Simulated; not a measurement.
# NaMgF3 (001), MgF2 faces on Al(100): work function and capacitance, part 2 of 5

Aim: how a film of NaMgF3 (001), MgF2 faces changes the work function of Al(100), and how thick it looks to a field.

Plane-wave DFT, PBE-D3(BJ), built-in PAW (the session's first sound run).

So far, work function, upper face (eV): step 2 (the bare metal) 4.23.

### Step 3. Film on the metal, relaxed, 16 atoms, units 1

System of this step: 1 unit of NaMgF3 (001), MgF2 faces on Al(100). The cell holds 16 atoms: 8 Al, 2 Mg, 5 F and 1 Na. Its edges and angles: a = 3.880 Å, b = 3.880 Å, c = 30.167 Å, α = 90.0°, β = 90.0°, γ = 90.0°. Regions: metal, 8 atoms (8 Al); film, 8 atoms (2 Mg, 5 F and 1 Na). Vacuum lies along c.

The structure is relaxed first, because levels and dipoles at a surface follow the positions of the outer atoms.

Contents of input.yaml:

```yaml
crystal:
  lattice:
    - [3.88, 0.0, 0.0]
    - [0.0, 3.88, 0.0]
    - [0.0, 0.0, 30.1670211357]
  atoms:
    - { symbol: Al, position: [0.0, 0.5, 0.2983390358] }
    - { symbol: Al, position: [0.5, 0.0, 0.2983390358] }
    - { symbol: Al, position: [0.0, 0.0, 0.3678080664] }
    - { symbol: Al, position: [0.5, 0.5, 0.3678080664] }
    - { symbol: Al, position: [0.0, 0.5, 0.4372770969] }
    - { symbol: Al, position: [0.5, 0.0, 0.4372770969] }
    - { symbol: Al, position: [0.0, 0.0, 0.5067461274] }
    - { symbol: Al, position: [0.5, 0.5, 0.5067461274] }
    - { symbol: Mg, position: [0.5, 0.0, 0.5730436909] }
    - { symbol: F, position: [0.0, 0.0, 0.5730436909] }
    - { symbol: F, position: [0.5, 0.5, 0.5730436909] }
    - { symbol: Na, position: [0.0, 0.5, 0.6373523275] }
    - { symbol: F, position: [0.5, 0.0, 0.6373523275] }
    - { symbol: Mg, position: [0.5, 0.0, 0.7016609642] }
    - { symbol: F, position: [0.0, 0.0, 0.7016609642] }
    - { symbol: F, position: [0.5, 0.5, 0.7016609642] }
kpoints:
  mp_grid: { grid: [10, 10, 1] }
hamiltonian:
  xc: pbe
  dispersion: d3bj
scf:
  occupations: { method: fermi_dirac, width: 0.1 }
  convergence: { dr2_threshold: 1.0e-09 }
efield:
  axis: 3
  dipole_correction: true
  ramp_position: 0.97
  ramp_width: 0.06
relax:
  f_tol: 0.01
  max_steps: 90
  constraints: [{ sites: [0, 1, 2, 3] }]
output:
  write_potential: true
  write_density: true
  volumetric_format: npy
```

On the command line:

```bash
> dft run input.yaml --threads 4 --pin off --max-ram 12288MiB --backend cpu --events-out ev --progress --plain --runs-dir out
```

Numbers of over 12 decimals in the logs are rounded to 6 here.

Output:

```text
[...]
Crystal: 16 atoms, lattice volume = 454.146 Å³
Basis set: ecut = 420 eV, 8989 PW (Γ), exchange–correlation on 54×54×432 points (8 copies of the dense FFT grid, shifted against one another)
Bands: 60, of which v1, the nominal top of the filled ones, is band 44 counted from 1 (43 counted from 0)
Symmetry: 8 space group operations
[...]
k-points: 21 of 100
[...]
SCF iter   1: F=—  HF=-13688.034378 eV  |F-HF|=—  |Δ(HF+E_count)|=         —  Δρ=2.40e-3  dr2=5.29e-1  ethr=1.77e-3  p=0.086 e·Å  D=3.44e-2 V/Å  ΔV_dip=-1.04 eV  dr2_dipole=3.49e-1  V_vac-E_F(+/−)=3.10/4.14 eV  ⟨swp⟩=9.4  Hψ=6304  notcnv=0  defer=39
[...]
SCF iter  18: F=-13687.931354 eV  HF=-13687.931354 eV  |F-HF|=7.53e-10  |Δ(HF+E_count)|=  2.06e-10  Δρ=1.21e-7  dr2=5.78e-10  ethr=1.14e-12  p=0.220 e·Å  D=8.77e-2 V/Å  ΔV_dip=-2.65 eV  dr2_dipole=4.47e-10  V_vac-E_F(+/−)=1.62/4.27 eV  ⟨swp⟩=8.6  Hψ=7356  notcnv=0
SCF 1 converged in 18 iterations: F = -13687.931354 eV  dr2 = 5.78e-10
[...]
relax step   1: F+E_penalty+E_count = -13687.93135370 eV  Δ(F+E_penalty+E_count) = +0.000e0 eV  max|allowed force component| = 1.769e0 eV/Å  Δτ_max = 0.0000 Å  (18 SCF iters, accepted)
[...]
SCF iter  11: F=-13688.211853 eV  HF=-13688.211853 eV  |F-HF|=1.29e-10  |Δ(HF+E_count)|=   7.30e-9  Δρ=2.59e-7  dr2=3.57e-10  ethr=1.14e-12  p=0.219 e·Å  D=8.72e-2 V/Å  ΔV_dip=-2.63 eV  dr2_dipole=1.20e-10  V_vac-E_F(+/−)=1.64/4.27 eV  ⟨swp⟩=9.2  Hψ=7632  notcnv=0
SCF 2 converged in 11 iterations: F = -13688.211853 eV  dr2 = 3.57e-10
relax step   2: F+E_penalty+E_count = -13688.21185260 eV  Δ(F+E_penalty+E_count) = -2.805e-1 eV  max|allowed force component| = 1.285e0 eV/Å  Δτ_max = 0.1612 Å  (11 SCF iters, accepted)
[...]
SCF iter  12: F=-13688.639224 eV  HF=-13688.639224 eV  |F-HF|=6.37e-11  |Δ(HF+E_count)|=   1.09e-9  Δρ=1.23e-7  dr2=1.22e-10  ethr=1.14e-12  p=0.229 e·Å  D=9.14e-2 V/Å  ΔV_dip=-2.76 eV  dr2_dipole=1.01e-11  V_vac-E_F(+/−)=1.51/4.26 eV  ⟨swp⟩=8.4  Hψ=7254  notcnv=0
SCF 3 converged in 12 iterations: F = -13688.639224 eV  dr2 = 1.22e-10
relax step   3: F+E_penalty+E_count = -13688.63922351 eV  Δ(F+E_penalty+E_count) = -4.274e-1 eV  max|allowed force component| = 6.200e-1 eV/Å  Δτ_max = 0.1919 Å  (12 SCF iters, accepted)
[... from here on, the SCF cycles and remarks between the steps are left out ...]
relax step   4: F+E_penalty+E_count = -13688.80631011 eV  Δ(F+E_penalty+E_count) = -1.671e-1 eV  max|allowed force component| = 2.763e-1 eV/Å  Δτ_max = 0.1944 Å  (12 SCF iters, accepted)
relax step   5: F+E_penalty+E_count = -13688.86358755 eV  Δ(F+E_penalty+E_count) = -5.728e-2 eV  max|allowed force component| = 1.368e-1 eV/Å  Δτ_max = 0.1949 Å  (11 SCF iters, accepted)
relax step   6: F+E_penalty+E_count = -13688.89249368 eV  Δ(F+E_penalty+E_count) = -2.891e-2 eV  max|allowed force component| = 1.379e-1 eV/Å  Δτ_max = 0.2000 Å  (11 SCF iters, accepted)
relax step   7: F+E_penalty+E_count = -13688.90162917 eV  Δ(F+E_penalty+E_count) = -9.135e-3 eV  max|allowed force component| = 7.031e-2 eV/Å  Δτ_max = 0.1395 Å  (11 SCF iters, accepted)
relax step   8: F+E_penalty+E_count = -13688.90198084 eV  Δ(F+E_penalty+E_count) = -3.517e-4 eV  max|allowed force component| = 1.302e-2 eV/Å  Δτ_max = 0.0334 Å  (10 SCF iters, accepted)
relax step   9: F+E_penalty+E_count = -13688.90205226 eV  Δ(F+E_penalty+E_count) = -7.141e-5 eV  max|allowed force component| = 1.200e-2 eV/Å  Δτ_max = 0.0040 Å  (8 SCF iters, accepted)
relax step  10: F+E_penalty+E_count = -13688.90205565 eV  Δ(F+E_penalty+E_count) = -3.388e-6 eV  max|allowed force component| = 1.257e-2 eV/Å  Δτ_max = 0.0031 Å  (6 SCF iters, accepted)
SCF iter   1: F=—  HF=-13688.901956 eV  |F-HF|=—  |Δ(HF+E_count)|=         —  Δρ=3.95e-5  dr2=8.79e-6  ethr=5.30e-8  p=0.049 e·Å  D=1.96e-2 V/Å  ΔV_dip=-0.59 eV  dr2_dipole=3.26e-8  V_vac-E_F(+/−)=3.66/4.25 eV  ⟨swp⟩=2.7  Hψ=2547  notcnv=0  defer=84
[...]
SCF iter   6: F=-13688.902063 eV  HF=-13688.902063 eV  |F-HF|=1.51e-10  |Δ(HF+E_count)|=  8.09e-10  Δρ=1.76e-7  dr2=2.44e-10  ethr=1.14e-12  p=0.049 e·Å  D=1.95e-2 V/Å  ΔV_dip=-0.59 eV  dr2_dipole=3.58e-11  V_vac-E_F(+/−)=3.66/4.25 eV  ⟨swp⟩=8.3  Hψ=6895  notcnv=0
SCF 11 converged in 6 iterations: F = -13688.902063 eV  dr2 = 2.44e-10
relax step  11: F+E_penalty+E_count = -13688.90206280 eV  Δ(F+E_penalty+E_count) = -7.156e-6 eV  max|allowed force component| = 2.192e-4 eV/Å  Δτ_max = 0.0013 Å  (6 SCF iters, accepted)
NSCF: frozen V_eff on 21 k-points
[...]
WARN: The output density's exchange-correlation potential varies sharply where the density is thin. Do not read a vacuum level from v_tot or v_xc, or from such a field of the output density. On a cell that repeats whose density bears no net charge and no dipole along the vacuum's axis use v_es (v_loc + v_h of the components); under efield.dipole_correction with no amplitude use v_es + v_field, which holds any externa [...]
SCF converged after 6 iterations
Free energy (F): -13688.902063 eV
[...]
Internal energy: -13688.779780 eV  (E = F + TS)
E sigma→0 (E₀):  -13688.840921 eV
Entropy (-TS):   -0.122283 eV (-7.643 meV/atom)
Fermi energy:    1.510838 eV
Dipole field:    D = 0.019553 V/Å  (p = 0.049074 e·Å, saw-weighted, corrected)
Work function:   Φ+ = 3.6570 eV   Φ− = 4.2468 eV
[...]
--- Forces (eV/Å), atoms counted from 1 ---
  atom   1  Al    -0.00000000     0.00000000     0.02913999
  atom   2  Al    -0.00000000     0.00000000     0.01204556
  atom   3  Al     0.00000000     0.00000000    -0.02046110
  atom   4  Al     0.00000000     0.00000000    -0.02046110
  atom   5  Al     0.00000000     0.00000000     0.00014473
  atom   6  Al    -0.00000000     0.00000000     0.00015642
  atom   7  Al     0.00000000     0.00000000    -0.00013130
  atom   8  Al     0.00000000     0.00000000    -0.00013130
  atom   9  Mg    -0.00000000     0.00000000    -0.00017277
  atom  10  F     -0.00000000     0.00000000     0.00000562
  atom  11  F      0.00000000     0.00000000     0.00000562
  atom  12  Na     0.00000000     0.00000000     0.00000004
  atom  13  F      0.00000000     0.00000000     0.00017404
  atom  14  Mg     0.00000000     0.00000000     0.00009609
  atom  15  F      0.00000000     0.00000000    -0.00021916
  atom  16  F     -0.00000000     0.00000000    -0.00021916
  max |Σ_I F_I| component: 2.78e-5 eV/Å
--- Band table (eV; the first three rows and the last of 21) ---
  k-point 0: bands = [... 40 lower, 0.5217, 0.8813, 0.8849, 2.1838, 2.2675, 2.3694, 2.3694, 2.4854, ... 12 higher]
  k-point 1: bands = [... 40 lower, 0.6104, 1.0002, 1.3005, 2.1083, 2.4578, 2.4747, 2.5826, 3.4102, ... 12 higher]
  k-point 2: bands = [... 40 lower, -0.1266, 0.8766, 1.2414, 2.6006, 2.6738, 2.7230, 2.8537, 4.2398, ... 12 higher]
  k-point 20: bands = [... 40 lower, -1.4393, -1.3724, -1.3102, -1.3102, 1.1604, 1.3532, 1.4238, 1.4238, ... 12 higher]
--- Relaxed structure (11 steps of the walk, 11 accepted, 0 SCFs on fresh bases) ---
  F+E_penalty+E_count = -13688.90206280 eV   max|allowed force component| = 2.192e-4 eV/Å
  atoms:
    - { symbol: Al, position: [0.0, 0.5, 0.298339] }
    - { symbol: Al, position: [0.5, 0.0, 0.298339] }
    - { symbol: Al, position: [0.0, 0.0, 0.367808] }
    - { symbol: Al, position: [0.5, 0.5, 0.367808] }
    - { symbol: Al, position: [0, 0.5, 0.436967] }
    - { symbol: Al, position: [0.5, 0.0, 0.436377] }
    - { symbol: Al, position: [0, 0.0, 0.505945] }
    - { symbol: Al, position: [0.5, 0.5, 0.505945] }
    - { symbol: Mg, position: [0.5, 0.0, 0.600316] }
    - { symbol: F, position: [0, 0.0, 0.599938] }
    - { symbol: F, position: [0.5, 0.5, 0.599938] }
    - { symbol: Na, position: [0, 0.5, 0.665939] }
    - { symbol: F, position: [0.5, 0.0, 0.665160] }
    - { symbol: Mg, position: [0.5, 0.0, 0.729445] }
    - { symbol: F, position: [0, 0.0, 0.732535] }
    - { symbol: F, position: [0.5, 0.5, 0.732535] }
```

Run time: 2.9 min. Hardware: 4 threads of Arm Neoverse V1, shared host; peak memory 1.1 GiB; 11 min of CPU time.

Step by step:

| step | energy less that of the first step (eV) | largest force component (eV/Å) |
| --- | --- | --- |
| 1 | 0.0000 | 1.7688 |
| 2 | -0.2805 | 1.2852 |
| 3 | -0.7079 | 0.6200 |
| 4 | -0.8750 | 0.2763 |
| 5 | -0.9322 | 0.1368 |
| 6 | -0.9611 | 0.1379 |
| 7 | -0.9703 | 0.0703 |
| 8 | -0.9706 | 0.0130 |
| 9 | -0.9707 | 0.0120 |
| 10 | -0.9707 | 0.0126 |
| 11 | -0.9707 | 0.0002 |

The run keeps the 8 symmetry operations that it works with, so distortions that break them were not tested.

The atoms that moved most (Å):

| atom | dx | dy | dz | length |
| --- | --- | --- | --- | --- |
| F16 | 0.000 | 0.000 | 0.931 | 0.931 |
| F15 | 0.000 | 0.000 | 0.931 | 0.931 |
| Na12 | 0.000 | 0.000 | 0.862 | 0.862 |
| F13 | 0.000 | 0.000 | 0.839 | 0.839 |
| Mg14 | 0.000 | 0.000 | 0.838 | 0.838 |
| Mg9 | 0.000 | 0.000 | 0.823 | 0.823 |
| F10 | 0.000 | 0.000 | 0.811 | 0.811 |
| F11 | 0.000 | 0.000 | 0.811 | 0.811 |

Numbers from this step:

| Quantity | Value |
| --- | --- |
| energy at zero smearing | -13688.8409 eV |
| work function, upper face | 3.657 eV |
| work function, lower face | 4.247 eV |
| dipole along the normal | 0.04907 e·Å |
| step between the vacuum levels | -0.5899 eV |

Running mean over 2.096 and then 3.88 Å of the planar mean; the ramp of the sawtooth is left out. The electron's electrostatic potential energy less the Fermi level by z:

z (Å), electron's electrostatic potential energy less the Fermi level (eV) and a bar from the least value:
```
        4       4.24 ##############################
        5       4.17 ##############################
        6       3.53 ############################
        7       1.72 ######################
        8      -0.59 ##############
        9      -2.85 #######
       10      -4.45 ##
       11      -4.91 
       12      -4.94 
       13      -4.93 
       14      -4.71 #
       15      -3.75 ####
       16      -3.24 ######
       17      -3.10 ######
       18      -2.93 #######
       19      -3.35 #####
       20      -3.56 #####
       21      -3.26 #####
       22      -2.06 #########
       23      -0.39 ###############
       24       1.62 #####################
       25       3.29 ###########################
       26       3.65 ############################
```

The relaxation took 11 steps and lowered the energy by 0.97 eV; the largest force on the free atoms ends at 2.2e-4 eV/Å.

The work function is now 3.66 eV, -0.57 eV from the bare metal.

### Step 4. Atoms held, 16 atoms, units 1, field 0.1 V/Å

A sawtooth potential applies the field, turning back in the middle of the vacuum. With the dipole correction the typed value is the field outside the slab. The induced dipole is small, so the SCF threshold is tight.

Contents of input.yaml:

```yaml
crystal:
  lattice:
    - [3.88, 0.0, 0.0]
    - [0.0, 3.88, 0.0]
    - [0.0, 0.0, 30.1670211357]
  atoms:
    - { symbol: Al, position: [0.0, 0.5, 0.2983390358] }
    - { symbol: Al, position: [0.5, 0.0, 0.2983390358] }
    - { symbol: Al, position: [0.0, 0.0, 0.3678080664] }
    - { symbol: Al, position: [0.5, 0.5, 0.3678080664] }
    - { symbol: Al, position: [0.0, 0.5, 0.4369674751] }
    - { symbol: Al, position: [0.5, 0.0, 0.4363767083] }
    - { symbol: Al, position: [0.0, 0.0, 0.5059451448] }
    - { symbol: Al, position: [0.5, 0.5, 0.5059451448] }
    - { symbol: Mg, position: [0.5, 0.0, 0.6003156728] }
    - { symbol: F, position: [0.0, 0.0, 0.5999378886] }
    - { symbol: F, position: [0.5, 0.5, 0.5999378886] }
    - { symbol: Na, position: [0.0, 0.5, 0.6659391703] }
    - { symbol: F, position: [0.5, 0.0, 0.6651602405] }
    - { symbol: Mg, position: [0.5, 0.0, 0.7294449126] }
    - { symbol: F, position: [0.0, 0.0, 0.7325348358] }
    - { symbol: F, position: [0.5, 0.5, 0.7325348358] }
kpoints:
  mp_grid: { grid: [10, 10, 1] }
hamiltonian:
  xc: pbe
  dispersion: d3bj
scf:
  occupations: { method: fermi_dirac, width: 0.1 }
  convergence: { dr2_threshold: 1.0e-10 }
efield:
  axis: 3
  dipole_correction: true
  ramp_position: 0.97
  ramp_width: 0.06
  amplitude: 0.1
output:
  write_potential: true
  write_density: true
  volumetric_format: npy
```

Output:

```text
[...]
Crystal: 16 atoms, lattice volume = 454.146 Å³
Basis set: ecut = 420 eV, 8989 PW (Γ)
Bands: 60, of which v1, the nominal top of the filled ones, is band 44 counted from 1 (43 counted from 0)
Symmetry: 8 space group operations
[...]
k-points: 21 of 100
[...]
SCF iter   1: F=—  HF=-13694.216563 eV  |F-HF|=—  |Δ(HF+E_count)|=         —  Δρ=5.72e-2  dr2=2.07e1  ethr=3.10e-3  p=0.132 e·Å  D=5.28e-2 V/Å  ΔV_dip=-1.59 eV  dr2_dipole=2.59e-1  V_vac-E_F(+/−)=7.30/6.12 eV  ⟨swp⟩=9.0  Hψ=6210  notcnv=0  defer=31
[...]
SCF iter  18: F=-13688.912435 eV  HF=-13688.912435 eV  |F-HF|=3.82e-11  |Δ(HF+E_count)|=   1.12e-9  Δρ=7.79e-8  dr2=2.18e-11  ethr=1.00e-12  p=0.155 e·Å  D=6.18e-2 V/Å  ΔV_dip=-1.86 eV  dr2_dipole=2.61e-13  V_vac-E_F(+/−)=4.51/3.60 eV  ⟨swp⟩=17.7  Hψ=5327  notcnv=0
SCF 1 converged in 18 iterations: F = -13688.912435 eV  dr2 = 2.18e-11
[...]
SCF converged after 18 iterations
Free energy (F): -13688.912435 eV
[...]
Internal energy: -13688.790197 eV  (E = F + TS)
E sigma→0 (E₀):  -13688.851316 eV
Entropy (-TS):   -0.122238 eV (-7.640 meV/atom)
Fermi energy:    1.412308 eV
Dipole field:    D = 0.061751 V/Å  (p = 0.154980 e·Å, saw-weighted, corrected)
Work function:   not extracted (applied field tilts the vacuum); planar V_es + V_field profile in the machine report
[...]
--- Band table (eV; the first three rows and the last of 21) ---
  k-point 0: bands = [... 40 lower, 0.4231, 0.7826, 0.7864, 2.0858, 2.1684, 2.2709, 2.2709, 2.3836, ... 12 higher]
  k-point 1: bands = [... 40 lower, 0.5118, 0.9015, 1.2021, 2.0096, 2.3593, 2.3755, 2.4808, 3.3114, ... 12 higher]
  k-point 2: bands = [... 40 lower, -0.2249, 0.7780, 1.1428, 2.5009, 2.5765, 2.6245, 2.7495, 4.1412, ... 12 higher]
  k-point 20: bands = [... 40 lower, -1.5381, -1.4715, -1.4057, -1.4057, 1.0616, 1.2522, 1.3275, 1.3275, ... 12 higher]
```

The job ended after 31 s (4 threads; peak memory 1.2 GiB).

Numbers from this step:

* energy at zero smearing: -13688.8513 eV
* dipole along the normal: 0.1550 e·Å

The dipole is 0.155 e·Å.

### Step 5. Atoms held, 16 atoms, units 1, field -0.1 V/Å

input.yaml, as its differences from that of step 4:

```diff
@@ -35,3 +35,3 @@
   ramp_width: 0.06
-  amplitude: 0.1
+  amplitude: -0.1
 output:
```

Output:

```text
[...]
Crystal: 16 atoms, lattice volume = 454.146 Å³
Basis set: ecut = 420 eV, 8989 PW (Γ)
Bands: 60, of which v1, the nominal top of the filled ones, is band 44 counted from 1 (43 counted from 0)
Symmetry: 8 space group operations
[...]
k-points: 21 of 100
[...]
SCF iter   1: F=—  HF=-13694.215510 eV  |F-HF|=—  |Δ(HF+E_count)|=         —  Δρ=5.72e-2  dr2=2.08e1  ethr=3.10e-3  p=-0.132 e·Å  D=-5.28e-2 V/Å  ΔV_dip=1.59 eV  dr2_dipole=1.90e-1  V_vac-E_F(+/−)=6.17/7.35 eV  ⟨swp⟩=8.9  Hψ=6185  notcnv=0  defer=33
[...]
SCF iter  14: F=-13688.902627 eV  HF=-13688.902627 eV  |F-HF|=1.64e-10  |Δ(HF+E_count)|=  6.28e-10  Δρ=9.61e-8  dr2=8.09e-11  ethr=1.00e-12  p=-0.057 e·Å  D=-2.26e-2 V/Å  ΔV_dip=0.68 eV  dr2_dipole=6.38e-12  V_vac-E_F(+/−)=2.74/4.84 eV  ⟨swp⟩=18.9  Hψ=5726  notcnv=0
SCF 1 converged in 14 iterations: F = -13688.902627 eV  dr2 = 8.09e-11
[...]
SCF converged after 14 iterations
Free energy (F): -13688.902627 eV
[...]
Internal energy: -13688.780300 eV  (E = F + TS)
E sigma→0 (E₀):  -13688.841464 eV
Entropy (-TS):   -0.122327 eV (-7.645 meV/atom)
Fermi energy:    1.608399 eV
Dipole field:    D = -0.022643 V/Å  (p = -0.056829 e·Å, saw-weighted, corrected)
Work function:   not extracted (applied field tilts the vacuum); planar V_es + V_field profile in the machine report
[...]
--- Band table (eV; the first three rows and the last of 21) ---
  k-point 0: bands = [... 40 lower, 0.6193, 0.9791, 0.9824, 2.2808, 2.3656, 2.4669, 2.4669, 2.5835, ... 12 higher]
  k-point 1: bands = [... 40 lower, 0.7080, 1.0978, 1.3980, 2.2059, 2.5553, 2.5724, 2.6816, 3.5079, ... 12 higher]
  k-point 2: bands = [... 40 lower, -0.0293, 0.9742, 1.3391, 2.6993, 2.7700, 2.8205, 2.9552, 4.0720, ... 12 higher]
  k-point 20: bands = [... 40 lower, -1.3415, -1.2742, -1.2155, -1.2155, 1.2583, 1.4532, 1.5192, 1.5192, ... 12 higher]
```

The job ended after 28 s (4 threads; peak memory 1.2 GiB; 1.9 min of CPU time).

This step gave:

```yaml
energy_at_zero_smearing: -13688.8415 eV
dipole_along_the_normal: -0.05683 e·Å
```

The dipole is -0.0568 e·Å.

### Step 6. Response with the atoms held

This step: plane-wave DFT, PBE-D3(BJ), built-in PAW; a film on a metal in a field, atoms held.

The two fields give this film's response with the atoms held: the electronic part.

This step gave:

```yaml
equivalent_conductor_thickness_p_eps_0ae: 12.73 Å
distance_between_the_outer_atoms: 13.10 Å
vacuum_equivalent_thickness: 2.021 Å
film_thickness: 6.836 Å
```

Local field over the applied field, running mean. From the potentials at -0.1 and 0.1 V/Å; running mean over 2.096 and then 3.88 Å. Table of local field over applied field by z:

| z (Å) | local field over applied field |
| --- | --- |
| 5 | 0.950 |
| 6 | 0.817 |
| 7 | 0.591 |
| 8 | 0.342 |
| 9 | 0.134 |
| 10 | 0.0236 |
| 11 | 6.7e-4 |
| 12 | 0.00161 |
| 13 | 7.7e-5 |
| 14 | 0.0140 |
| 15 | 0.0771 |
| 16 | 0.170 |
| 17 | 0.281 |
| 18 | 0.397 |
| 19 | 0.472 |
| 20 | 0.498 |
| 21 | 0.516 |
| 22 | 0.574 |
| 23 | 0.679 |
| 24 | 0.816 |
| 25 | 0.938 |

The induced electron density oscillates, so the rows of the table below give means over windows of 1 Å about each position, cut where the curve ends. Its maxima inside the range that stand out by 2 % of the span (Å: e/Å³ per V/Å): 7.7: 0.00377, 9.9: 4.9e-4, 11.7: 2.8e-4, 13.4: 3.0e-4, 15.1: 7.1e-4, 17.5: 0.00201, 18.2: 3.0e-4, 19.6: 0.00121, 20.1: 9.0e-5, 21.5: 0.00302, 22.2: 1.5e-4. Its minima: 8.9: -8.3e-4, 10.8: -3.5e-4, 12.6: -2.5e-4, 14.2: -3.9e-4, 16.2: -0.00305, 17.9: -4.8e-4, 18.7: -0.00293, 20.0: -1.7e-4, 20.7: -0.00129, 22.1: -4.1e-4, 22.8: -0.00354.

Electrons, planar mean, per unit field. Induced electron density against z; means over each step:

| z (Å) | induced electron density (e/Å³ per V/Å) |
| --- | --- |
| 5 | 7.5e-5 |
| 6 | 5.0e-4 |
| 7 | 0.00224 |
| 8 | 0.00293 |
| 9 | -4.0e-4 |
| 10 | 2.6e-4 |
| 11 | -1.6e-4 |
| 12 | 6.2e-5 |
| 13 | 5.1e-5 |
| 14 | -1.6e-4 |
| 15 | 3.6e-4 |
| 16 | -0.00215 |
| 17 | -9.1e-5 |
| 18 | 2.2e-5 |
| 19 | -0.00125 |
| 20 | 1.3e-4 |
| 21 | 6.2e-4 |
| 22 | 4.3e-4 |
| 23 | -0.00275 |
| 24 | -6.7e-4 |
| 25 | -7.0e-5 |

By hand: between -0.1 and 0.1 V/Å the dipole changes by 0.2118 e·Å, a slope of 1.059 e·Å²/V. A perfect conductor of thickness t has p = ε₀AEt, so t = 180.95 × 1.059 / 15.054 = 12.73 Å (e/ε₀ = 180.95 V·Å, A in Å²).

From the metal's top layer to the film's top atom it is 6.8 Å, gap included. Seen from far outside, the potential is that of a bare conductor whose surface lies 2.02 Å under the top atom: the vacuum-equivalent thickness, 2.02 Å.

(Continued in part 3 of 5.)

[Logs are printed without paths, hosts, clocks, repeated set-up lines and the standing remarks that a program may print on its own settings, such as how far it seeks lower states.]

[Hosts, paths, dates, database ids (printed as entryN), source tags and the programs' standing remarks are cut or masked in the printed files.]

[Maps of the electrostatic potential energy from the program leave out the sawtooth potential of an applied field or a dipole correction, so their vacuum need not be flat; planar profiles and work functions include it.]
